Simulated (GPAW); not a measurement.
Computed results, one entry a study.

```
! title: A Rh chain with one Ge atom in line: transmission at several levels
! method: GPAW LCAO, PAW setups; Landauer transmission from Green's functions with principal layers (ASE), zero bias (and 1 further level or step)
! program: GPAW 26.7.0
! settings of one run: szp(dzp) basis, PBE, grid spacing 0.2 Å, smearing width 0.1 eV, energies (-3, 3, 0.075) eV, broadening 0.0001 eV, 1×1×3 SCF mesh, 10 k-points along the leads, period 11.5 Å, temperature 300 K, bias (0.1, 0.2, 0.5, 1, 1.5, 2) V
! cost: 6 runs, 15 min in all on 1 thread of Arm Neoverse V1, shared host (the runs of this entry)
! notes: The geometry was built from estimated bond lengths and not relaxed, so the numbers describe this model structure. The run had no spin polarisation, so a magnetic state, which chains and small molecules with open shells often have, wasn’t tested. The currents use the zero-bias T(E) throughout, which holds only while the bias is small against the distance to the nearest feature.
! conductance: 2.40 G₀
! transmission at the Fermi level, mean of the spins: 2.40
CELL_PARAMETERS angstrom
9.00000 0.00000 0.00000
0.00000 9.00000 0.00000
0.00000 0.00000 34.50140
ATOMIC_POSITIONS crystal
Rh 0.50000 0.50000 0.03333
Rh 0.50000 0.50000 0.10000
Rh 0.50000 0.50000 0.16666
Rh 0.50000 0.50000 0.23332
Rh 0.50000 0.50000 0.29999
Rh 0.50000 0.50000 0.36665
Rh 0.50000 0.50000 0.43332
Ge 0.50000 0.50000 0.50000
Rh 0.50000 0.50000 0.56668
Rh 0.50000 0.50000 0.63335
Rh 0.50000 0.50000 0.70001
Rh 0.50000 0.50000 0.76668
Rh 0.50000 0.50000 0.83334
Rh 0.50000 0.50000 0.90000
Rh 0.50000 0.50000 0.96667
```

[Logs are printed without paths, hosts, clocks, repeated set-up lines and the standing remarks that a program may print on its own settings, such as how far it seeks lower states.]

[Hosts, paths, dates, database ids (printed as entryN), source tags and the programs' standing remarks are cut or masked in the printed files.]
